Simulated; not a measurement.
# Mo2NO2 monolayer: phonon inputs changed

Which inputs matter for the phonons of Mo2NO2 monolayer, and which break the run?

Program: an electronic-structure code. Level of theory: DFT PBEsol, scalar-relativistic, plane waves, PAW; PAW set soft_1. Results are calculated unless marked as measured.

### 1. Starting point

The cell holds 5 atoms: 1 N, 2 Mo and 2 O. Its edges and angles: a = 3.128 Å, b = 3.128 Å, c = 32.600 Å, α = 90.0°, β = 90.0°, γ = 120.0°. Vacuum lies along c.

### 2. Linear response at the zone centre

The cell comes from relaxations at this level that are not shown. The zone centre comes first: it holds the modes that light can see, as far as symmetry allows. No field response is asked, since the mesh shows no gap.

input.yaml

```yaml
crystal:
  lattice:
    - [3.1275982884, 0.0, 0.0]
    - [-1.5637991442, 2.7085795706, 0.0]
    - [0.0, 0.0, 32.6]
  atoms:
    - { symbol: "N", position: [0.0, 0.0, 0.3067484663] }
    - { symbol: Mo, position: [0.3333333333, 0.6666666667, 0.3385219659] }
    - { symbol: Mo, position: [0.6666666667, 0.3333333333, 0.2749749666] }
    - { symbol: O, position: [0.6666666667, 0.3333333333, 0.3700275879] }
    - { symbol: O, position: [0.3333333333, 0.6666666667, 0.2434693446] }
  periodic: [true, true, false]
kpoints:
  mp_grid: { grid: [18, 18, 1] }
hamiltonian:
  xc: pbesol
  pseudopotentials: { kind: paw, paw: { folder: soft_1 }, xc_functional: pbe }
scf:
  occupations: { method: methfessel_paxton, width: 0.2 }
output:
  eigenvalues: true
phonons:
  method: dfpt
```

On the command line:

```sh
$ dft run input.yaml --threads 8 --pin off --max-ram 16384MiB --backend cpu --events-out ev --progress --plain --runs-dir out
```

Numbers of over 12 decimals in the logs are rounded to 6 here.

Log:

```text
Warning: crystal.symmetry: narrowed to the stabiliser of the run's FFT grids — unitary ops 12 → 6. A phonons.method: dfpt run fills in the rows of the dynamical matrix that it does not solve by its symmetry operations, which is exact only for operations that map its FFT grids onto themselves: filled in by any other, the frequencies could depend on the order in which like atoms are typed, or, by more than the grids' own error, on where the crystal sits among the grids' points. Excluded: 6 operations. The run can therefore solve more perturbations, solve them on more k-points, or both, and cost more. [rest of the remark cut]
Engine: dft, aarch64-unknown-linux-gnu
Pseudopotentials: kind: paw
Pseudopotential: N, paw, valence charge 5, recommended cutoff 420 eV (normal), soft_1/N.paw
Pseudopotential: Mo, paw, valence charge 14, recommended cutoff 420 eV (normal), soft_1/Mo.paw
Pseudopotential: O, paw, valence charge 6, recommended cutoff 420 eV (normal), soft_1/O.paw
Functional definition: PBEsol
  exchange = pbesol_x
  correlation = pbesol_c
Crystal: 5 atoms, lattice volume = 276.166 Å³
Basis set: ecut = 420 eV, 5353 PW (Γ), exchange–correlation on 48×48×450 points (8 copies of the dense FFT grid, shifted against one another)
Bands: 28, of which v1, the nominal top of the filled ones, is band 23 counted from 1 (22 counted from 0)
Symmetry: 12 space group operations
k-points: 91 of 324 (irreducible under 2 space group operations, time reversal used)
Non-local potential: N, projectors of the file, l = 0: 2, l = 1: 2, l = 2: 1
Non-local potential: Mo, projectors of the file, l = 0: 3, l = 1: 2, l = 2: 2, l = 3: 1
Non-local potential: O, projectors of the file, l = 0: 2, l = 1: 2, l = 2: 1
PAW form: soft (Blöchl's): semilocal exchange-correlation on the pseudo side does not see the compensation charge
PAW frozen core: N, regenerated for the run's functional, and the local potential with it (the file was generated under x = pbe(κ = 0.804, μ = 0.219515), c = pbe(β = 0.066725))
PAW frozen core: Mo, regenerated for the run's functional, and the local potential with it (the file was generated under x = pbe(κ = 0.804, μ = 0.219515), c = pbe(β = 0.066725))
PAW frozen core: O, regenerated for the run's functional, and the local potential with it (the file was generated under x = pbe(κ = 0.804, μ = 0.219515), c = pbe(β = 0.066725))
PAW one-centre angular grid: N, 110 points (default); XC on 64 Gauss nodes
PAW one-centre angular grid: Mo, 590 points (default); XC on 64 Gauss nodes
PAW one-centre angular grid: O, 110 points (default); XC on 64 Gauss nodes
Initial density: superposition of atomic densities (neutral atoms: chi_scale 0, normalization atom)
Initial wavefunctions: pseudopotential atomic-orbital guess
Functional: x = pbesol(κ = 0.804, μ = 0.123457), c = pbesol(β = 0.046)
SCF iter   1: F=—  HF=-11304.017209 eV  |F-HF|=—  |Δ(HF+E_count)|=         —  Δρ=9.79e-2  dr2=3.14e1  ethr=3.10e-3  ⟨swp⟩=12.3  Hψ=19465  notcnv=0
preconditioner: auto → LDOS  [metal: Δε(μ)=0.043 eV  Ē_g=11.813 eV  σ=0.200 eV  W_gap=0.18  n_scr=20 (ndim 8)  ℏωp=12.0 eV  f_vac=0.776  D(μ)=2.20/eV (n_scr^D=12)  β→1.0]
SCF iter   2: F=—  HF=-11301.807480 eV  |F-HF|=—  |Δ(HF+E_count)|=    2.21e0  S|Δr|=    0.00e0  Δρ=1.24e-1  dr2=4.68e1  ethr=3.10e-3  ⟨swp⟩=6.3  Hψ=10346  notcnv=0  defer=87
SCF iter   3: F=—  HF=-11295.951346 eV  |F-HF|=—  |Δ(HF+E_count)|=    5.86e0  S|Δr|=    0.00e0  Δρ=1.48e-2  dr2=5.53e-1  ethr=3.10e-3  ⟨swp⟩=5.1  Hψ=9050  notcnv=0  defer=4
SCF iter   4: F=—  HF=-11295.865362 eV  |F-HF|=—  |Δ(HF+E_count)|=   8.60e-2  S|Δr|=    0.00e0  Δρ=4.51e-3  dr2=1.70e-1  ethr=1.23e-3  ⟨swp⟩=3.3  Hψ=6572  notcnv=0  defer=81
SCF iter   5: F=—  HF=-11295.842744 eV  |F-HF|=—  |Δ(HF+E_count)|=   2.26e-2  S|Δr|=    0.00e0  Δρ=3.22e-3  dr2=4.27e-2  ethr=3.79e-4  ⟨swp⟩=3.2  Hψ=5335  notcnv=0  defer=81
SCF iter   6: F=—  HF=-11295.836061 eV  |F-HF|=—  |Δ(HF+E_count)|=   6.68e-3  S|Δr|=    0.00e0  Δρ=9.17e-4  dr2=5.26e-3  ethr=9.48e-5  ⟨swp⟩=3.1  Hψ=4392  notcnv=0  defer=81
SCF iter   7: F=—  HF=-11295.835411 eV  |F-HF|=—  |Δ(HF+E_count)|=   6.49e-4  S|Δr|=    0.00e0  Δρ=2.43e-4  dr2=2.74e-4  ethr=1.17e-5  ⟨swp⟩=3.1  Hψ=5428  notcnv=0  defer=81
SCF iter   8: F=—  HF=-11295.835396 eV  |F-HF|=—  |Δ(HF+E_count)|=   1.57e-5  S|Δr|=    0.00e0  Δρ=1.08e-4  dr2=3.46e-5  ethr=6.10e-7  ⟨swp⟩=3.9  Hψ=6212  notcnv=0  defer=81
SCF iter   9: F=—  HF=-11295.835382 eV  |F-HF|=—  |Δ(HF+E_count)|=   1.39e-5  S|Δr|=    0.00e0  Δρ=2.00e-5  dr2=1.06e-6  ethr=7.68e-8  ⟨swp⟩=3.9  Hψ=6377  notcnv=0  defer=81
SCF iter  10: F=—  HF=-11295.835196 eV  |F-HF|=—  |Δ(HF+E_count)|=   1.86e-4  S|Δr|=    0.00e0  Δρ=5.80e-6  dr2=5.46e-8  ethr=2.36e-9  ⟨swp⟩=3.5  Hψ=6126  notcnv=0  defer=81
SCF iter  11: F=—  HF=-11295.835196 eV  |F-HF|=—  |Δ(HF+E_count)|=   1.02e-7  S|Δr|=    0.00e0  Δρ=7.89e-7  dr2=1.47e-9  ethr=1.21e-10  ⟨swp⟩=3.4  Hψ=6056  notcnv=0  defer=81
SCF iter  12: F=—  HF=-11295.835196 eV  |F-HF|=—  |Δ(HF+E_count)|=   1.70e-8  S|Δr|=    0.00e0  Δρ=2.87e-7  dr2=2.20e-10  ethr=3.26e-12  ⟨swp⟩=4.1  Hψ=6755  notcnv=0  defer=81
SCF iter  13: F=-11295.835196 eV  HF=-11295.835196 eV  |F-HF|=2.91e-10  |Δ(HF+E_count)|=   2.00e-9  S|Δr|=    0.00e0  Δρ=5.47e-8  dr2=6.00e-12  ethr=1.00e-12  ⟨swp⟩=21.5  Hψ=27888  notcnv=0
SCF 1 converged in 13 iterations: F = -11295.835196 eV  dr2 = 6.00e-12
  greatest PAW one-centre occupation: 0.999 electrons in one spin orbital (limit 2), on the Mo atom at site 2 (counted from 0), in its partial waves of l = 0
DFPT response loops at Γ: preconditioner auto → none (partly filled bands, converged f_vac=0.788); β = 0.50; Broyden in place of MSR1
SCF converged after 13 iterations
Stability not checked: this state was not tested for a lower state beside it, because cold or Methfessel-Paxton smearing, or corrected tetrahedra, fill the levels in a way that the test cannot read (fill_not_monotonic; see scf.lower_state_search)
Free energy (F): -11295.835196 eV
Harris-Foulkes:  -11295.835196 eV  (|F-HF|=2.91e-10)
Internal energy: -11295.834768 eV  (E = F + TS)
E sigma→0 (E₀):  -11295.835089 eV
Entropy (-TS):   -0.000428 eV (-0.086 meV/atom)
Fermi energy:    -6.094093 eV
--- Per-component energies (eV) ---
  E_band       = -1172.547300
  E_kinetic    = 1311.514032
  E_local      = -143372.757154  (includes V_loc(G=0)·N_el)
  E_nonlocal   = 439.478213
  E_hartree    = 70784.861030
  E_xc         = -550.610004
  E_vxc        = -694.718740  (∫ρ·V_xc dr)
  E_paw        = -6743.938177  (= ΣΔE_a)
  E_vpaw       = -425.788230  (= ΣTr[D̂ρ^β])
  E_aug_tail   = 0.002502  (compensation charges beyond the density's cutoff)
  E_ewald      = 66835.097517
  E_core_change = 0.517275  (= ΣΔE_core)
  E_smearing   = -0.000428  (= −TS)
  E_closure    = -0.000000  (closes the sum)
  Σ components = -11295.835196   (vs F -11295.835196, Δ=0.00e0)
--- Band table (eV; the first three rows and the last of 91) ---
  k-point 0: bands = [... 19 lower, -9.1662, -8.6671, -8.6671, -6.4131, -5.3316, -5.3316, -4.4318, -3.4678, ... 1 higher]
  k-point 1: bands = [... 19 lower, -9.0847, -8.3620, -8.3431, -6.5203, -5.3073, -5.2077, -4.4181, -3.5280, ... 1 higher]
  k-point 2: bands = [... 19 lower, -8.9605, -8.0576, -7.8841, -6.6386, -5.2156, -4.9877, -4.3800, -3.6261, ... 1 higher]
  k-point 90: bands = [... 19 lower, -9.6542, -7.5039, -6.8004, -6.1221, -4.8586, -4.2638, -4.0578, -3.2425, ... 1 higher]
--- Phonons (Γ-DFPT): 10 representative perturbations + reference, on 91 of 324 k-points (Σ response iterations 64) ---
  ASR residual: 4.757e-5 → 0.000e0 eV/Å²; symmetrization residual: 1.123e-5 eV/Å²
  The last average, over the group as it would stand without the narrowing to the FFT grids, took up to 1.604e-6 eV/Å² of the zone centre's force constants
  ASR residual per site (eV/Å²): 4.76e-5 2.07e-5 1.87e-5 4.39e-5 4.35e-5
  Γ frequencies (cm⁻¹): 0.00 0.00 0.00 150.94 150.94 285.51 360.59 360.59 396.61 396.61 479.77 536.46 542.75 685.29 685.29
  non-analytic LO–TO correction: not included (Born effective charges unavailable; polar crystals: no LO–TO splitting at Γ)
```

Wall time 2.4 min (8 threads of Arm Neoverse V2, shared host); peak memory 2.5 GiB.

This run has no spin polarisation, although Mo can carry a moment.

This step gave:

- gap on the k-mesh: 0 eV
- sum-rule residual before enforcement: 4.76e-5 eV/Å²
- point group: -3m
- area per atom: 1.694 Å²
- highest optical mode at the zone centre (no LO-TO term): 685.3 cm⁻¹
- lowest optical zone-centre mode: 150.9 cm⁻¹

Patterns of degenerate modes are one choice out of their space. The modes at Γ (shares of kinetic energy by element, %):

```tsv
mode	frequency (cm⁻¹)	symmetry	N %	Mo %	O %
1	0.0	acoustic	6	81	13
2	0.0	acoustic	6	81	13
3	0.0	acoustic	6	81	13
4	150.9	Eg	0	92	8
5	150.9	Eg	0	92	8
6	285.5	A1g	0	83	17
7	360.6	Eu	1	16	84
8	360.6	Eu	1	16	84
9	396.6	Eg	0	8	92
10	396.6	Eg	0	8	92
11	479.8	A2u	68	15	17
12	536.5	A2u	26	4	70
13	542.8	A1g	0	17	83
14	685.3	Eu	94	4	3
15	685.3	Eu	94	4	3
```

Displacements in mode 4 (150.9 cm⁻¹), the largest set to 1:
```
N1   0.00  0.00  0.00
Mo2  0.40  1.00  0.00
Mo3 -0.40 -1.00  0.00
O4   0.28  0.71  0.00
O5  -0.28 -0.71  0.00
```

Displacements in mode 6 (285.5 cm⁻¹), the largest set to 1:
```
N1   0.00  0.00  0.00
Mo2  0.00  0.00  0.92
Mo3  0.00  0.00 -0.92
O4   0.00  0.00  1.00
O5   0.00  0.00 -1.00
```

Before it was imposed, the acoustic sum rule was missed by 4.8e-5 eV/Å². Small misses are needed for a sound result but don't prove that mesh and cutoff are converged. The lowest optical mode is real, 151 cm⁻¹.

### 3. Phonons on a q mesh

Stability and thermal properties need the whole zone. Linear response on a 4×4×1 q mesh gives force constants as far as a supercell of that size would.

Edit input.yaml of step 2 so:

```diff
@@ -13,3 +13,3 @@
 kpoints:
-  mp_grid: { grid: [18, 18, 1] }
+  mp_grid: { grid: [20, 20, 1] }
 hamiltonian:
@@ -23 +23,10 @@
   method: dfpt
+  qmesh: [4, 4, 1]
+  temperatures: { t_max: 1000, t_step: 50 }
+  qpath:
+    path:
+      - [0.0, 0.0, 0.0]
+      - [0.5, 0.0, 0.0]
+      - [0.33333333, 0.33333333, 0.0]
+      - [0.0, 0.0, 0.0]
+    npoints: 10
```

Log:

```text
[...]
Crystal: 5 atoms, lattice volume = 276.166 Å³
Basis set: ecut = 420 eV, 5353 PW (Γ), exchange–correlation on 48×48×450 points (8 copies of the dense FFT grid, shifted against one another)
Bands: 28, of which v1, the nominal top of the filled ones, is band 23 counted from 1 (22 counted from 0)
Symmetry: 12 space group operations
k-points: 44 of 400 (irreducible under 6 space group operations, time reversal used)
[...]
SCF iter   1: F=—  HF=-11304.017048 eV  |F-HF|=—  |Δ(HF+E_count)|=         —  Δρ=9.79e-2  dr2=3.14e1  ethr=3.10e-3  ⟨swp⟩=12.2  Hψ=9415  notcnv=0
[...]
SCF iter  13: F=-11295.835298 eV  HF=-11295.835298 eV  |F-HF|=2.91e-11  |Δ(HF+E_count)|=   1.15e-9  S|Δr|=    0.00e0  Δρ=4.03e-8  dr2=3.81e-12  ethr=1.00e-12  ⟨swp⟩=20.9  Hψ=13138  notcnv=0
SCF 1 converged in 13 iterations: F = -11295.835298 eV  dr2 = 3.81e-12
[...]
phonons: the bands overlap, so this run is a metal and interpolates without the dipole-dipole term. If the crystal is really an insulator or semiconductor, its LO-TO splitting is missing
NSCF: frozen V_eff on 44 k-points
WARN: eigensolver did not converge (k=24): 1 band(s) unlocked after 2 eigensolves, warm-restarted (20 sweeps on the last) at ethr=1.39e-12 eV (storage-precision floor; scheduled 1.00e-12 eV) (lowest unlocked band 27, counted from 0; max residual 5.63e-6 eV among the unlocked bands, 5.63e-6 eV over every band; other slots of this pass that fall short are told together in one closing line; warning suppressed until the next SCF loop or pass starts)
WARN: eigensolver did not converge in 2 slots of this pass, the one above among them; of largest residual over every band (k=24): 1 band(s) unlocked (lowest unlocked band 27, counted from 0; max residual 5.63e-6 eV among the unlocked bands, 5.63e-6 eV over every band); of lowest unlocked band (k=24): band 27
[...]
DFPT response loops at q = (0, 0, 0) (fractional): preconditioner auto → none (partly filled bands, converged f_vac=0.788); β = 0.50; Broyden in place of MSR1
[...]
SCF converged after 13 iterations
[...]
Free energy (F): -11295.835298 eV
[...]
Internal energy: -11295.835617 eV  (E = F + TS)
E sigma→0 (E₀):  -11295.835378 eV
Entropy (-TS):   0.000319 eV (0.064 meV/atom)
Fermi energy:    -6.094600 eV
[...]
--- Band table (eV; the first three rows and the last of 44) ---
  k-point 0: bands = [... 19 lower, -9.1663, -8.6673, -8.6673, -6.4133, -5.3319, -5.3319, -4.4319, -3.4679, ... 1 higher]
  k-point 1: bands = [... 19 lower, -9.0986, -8.4005, -8.3888, -6.5039, -5.3124, -5.2285, -4.4208, -3.5180, ... 1 higher]
  k-point 2: bands = [... 19 lower, -8.9772, -8.1045, -7.9733, -6.6288, -5.2414, -5.0300, -4.3893, -3.6115, ... 1 higher]
  k-point 43: bands = [... 19 lower, -10.0987, -7.0640, -6.9165, -6.7407, -4.5540, -4.4233, -3.8491, -2.3325, ... 1 higher]
--- Phonons (Γ-DFPT): 10 representative perturbations + reference (Σ response iterations 54) ---
  ASR residual: 4.313e-5 → 0.000e0 eV/Å²; symmetrization residual: 1.021e-5 eV/Å²
[...]
ASR residual per site (eV/Å²): 6.21e-6 1.30e-5 1.37e-5 4.31e-5 4.06e-5
[...]
--- Phonons (arbitrary-q DFPT): 4 irreducible q on the 4×4×1 mesh ---
  q = [0.0000, 0.0000, 0.0000] (star 1, of the zone-centre solve; hermiticity 7.07e-7, symmetrization 2.69e-13, taken by the last average 1.15e-7): -0.00 0.00 0.00 152.89 152.89 285.51 360.69 360.69 398.76 398.76 479.93 536.53 542.88 685.33 685.33
  q = [0.0000, 0.2500, 0.0000] (star 6, 15 solved perturbations on 210 of 400 k-point pairs; hermiticity 4.94e-7, symmetrization 1.05e-10, taken by the last average 8.50e-8): -164.24 -78.28 81.53 162.92 165.73 236.83 348.40 369.87 392.01 423.18 487.29 502.54 527.13 690.70 698.70
[...]
q = [0.2500, 0.2500, 0.0000] (star 6, 10 solved perturbations in 3050 linear systems a pass and spin channel, the states on 400 of 400 k-point pairs; hermiticity 3.28e-7, symmetrization 1.04e-10, taken by the last average 9.71e-8): -138.12 82.82 150.16 163.52 182.20 289.50 354.60 393.74 405.53 405.94 478.29 480.04 522.09 686.57 717.48
  sum rule: each row above includes the acoustic sum rule's correction from the zone centre's row sums; it moved no ω² by more than (0.86 cm⁻¹)²
  mesh force constants: q→R imaginary residual 5.76e-18; ASR residual 4.313e-5 → 0.000e0 eV/Å²; symmetrization residual 1.066e-14 eV/Å²
  interpolated dispersion: 31 rows × 15 modes
  density of states and harmonic sums: on the 24×24×1 q-mesh, interpolated from the force constants of a 4×4×1 supercell (no non-analytic term)
  largest difference from the sums on the solved wave vectors: F 3.73e-2 eV, S 4.31e-5 and C_V 1.13e-5 eV/K
  zero-point energy: 0.321441 eV/cell   skipped modes (ω ≤ 0): 100, of them read as no rigid motion or as one in doubt: 97 (1.615e0 modes/cell left out, lowest -169.74 cm⁻¹)   left out of the sums: 1.08e-1 of the cell's modes: C_V's classical limit lies that fraction below 3 k_B per atom; for a crystal, a wire or a layer, F and S can be off by more, and a phonons.interpolated_qmesh denser along its periods is the remedy for the sampling
```

The job ended after 17 min (8 threads; peak memory 5.8 GiB; 2.2 h of CPU time).

This step gave:

- sum-rule residual before enforcement: 4.31e-5 eV/Å²
- lowest frequency on the path: -169.7 cm⁻¹
- highest frequency on the path or at a solved wavevector: 719.5 cm⁻¹
- lowest optical zone-centre mode: 152.9 cm⁻¹
- lowest mode on the q mesh (acoustic modes at Γ apart): -164.2 cm⁻¹

Frequencies (cm⁻¹) solved at each irreducible wavevector; negative means imaginary. Frequencies by wavevector, by row:

```tsv
q in reciprocal lattice units	star	mode 1	mode 2	mode 3	mode 4	mode 13	mode 14	mode 15
0 0 0	1	0	0	0	152.9	542.9	685.3	685.3
0 0.25 0	6	-164.2	-78.3	81.5	162.9	527.1	690.7	698.7
0 -0.5 0	3	-132.7	-42.9	153.5	175.3	509.1	656.2	697.9
0.25 0.25 0	6	-138.1	82.8	150.2	163.5	522.1	686.6	717.5
```

Symmetry leaves 4 wavevectors to solve. The lowest mode among them, the acoustic zeros apart, lies at q = (0, 0.25, 0) and is imaginary, 164.2i cm⁻¹, so the energy falls along it. Between them the interpolated path dips to 170i cm⁻¹.

### 4. Test: a path without a q mesh

The change under test: a path without a q mesh. Against the base run the input also has a 18×18×1 k mesh and a cap on SCF iterations.

This step: DFT PBEsol, scalar-relativistic, plane waves, PAW.

input.yaml, the sections that differ from step 3:

```yaml
kpoints:
  mp_grid: { grid: [18, 18, 1] }
scf:
  occupations: { method: methfessel_paxton, width: 0.2 }
  max_iter: 80
phonons:
  method: dfpt
  qpath: { path: [[0, 0, 0], [0.5, 0, 0]], npoints: 10 }
# crystal, hamiltonian, output: as in step 3
```

Log:

```text
Error: invalid value for `phonons.qpath`: set with method: dfpt but no qmesh — the dispersion is interpolated from the force constants that qmesh's solves give; without qmesh the run has at most the zone centre's force constants, and it interpolates nothing from them; set qmesh ([4, 4, 4], say), the mesh of wave vectors that is solved, alongside qpath
```

Elapsed: 0.02 s, on 8 threads; peak memory 0.033 GiB.

The input was rejected at the start.

The program's message: “Error: invalid value for `phonons.qpath`: set with method: dfpt but no qmesh — the dispersion is interpolated from the force constants that qmesh's solves give; without qmesh the run has at most the z …”

The fault put into the input: a path without a q mesh.

(Continued in part 2 of 2.)

[Logs are printed without paths, hosts, clocks, repeated set-up lines and the standing remarks that a program may print on its own settings, such as how far it seeks lower states.]

[Hosts, paths, dates, database ids (printed as entryN), source tags and the programs' standing remarks are cut or masked in the printed files.]
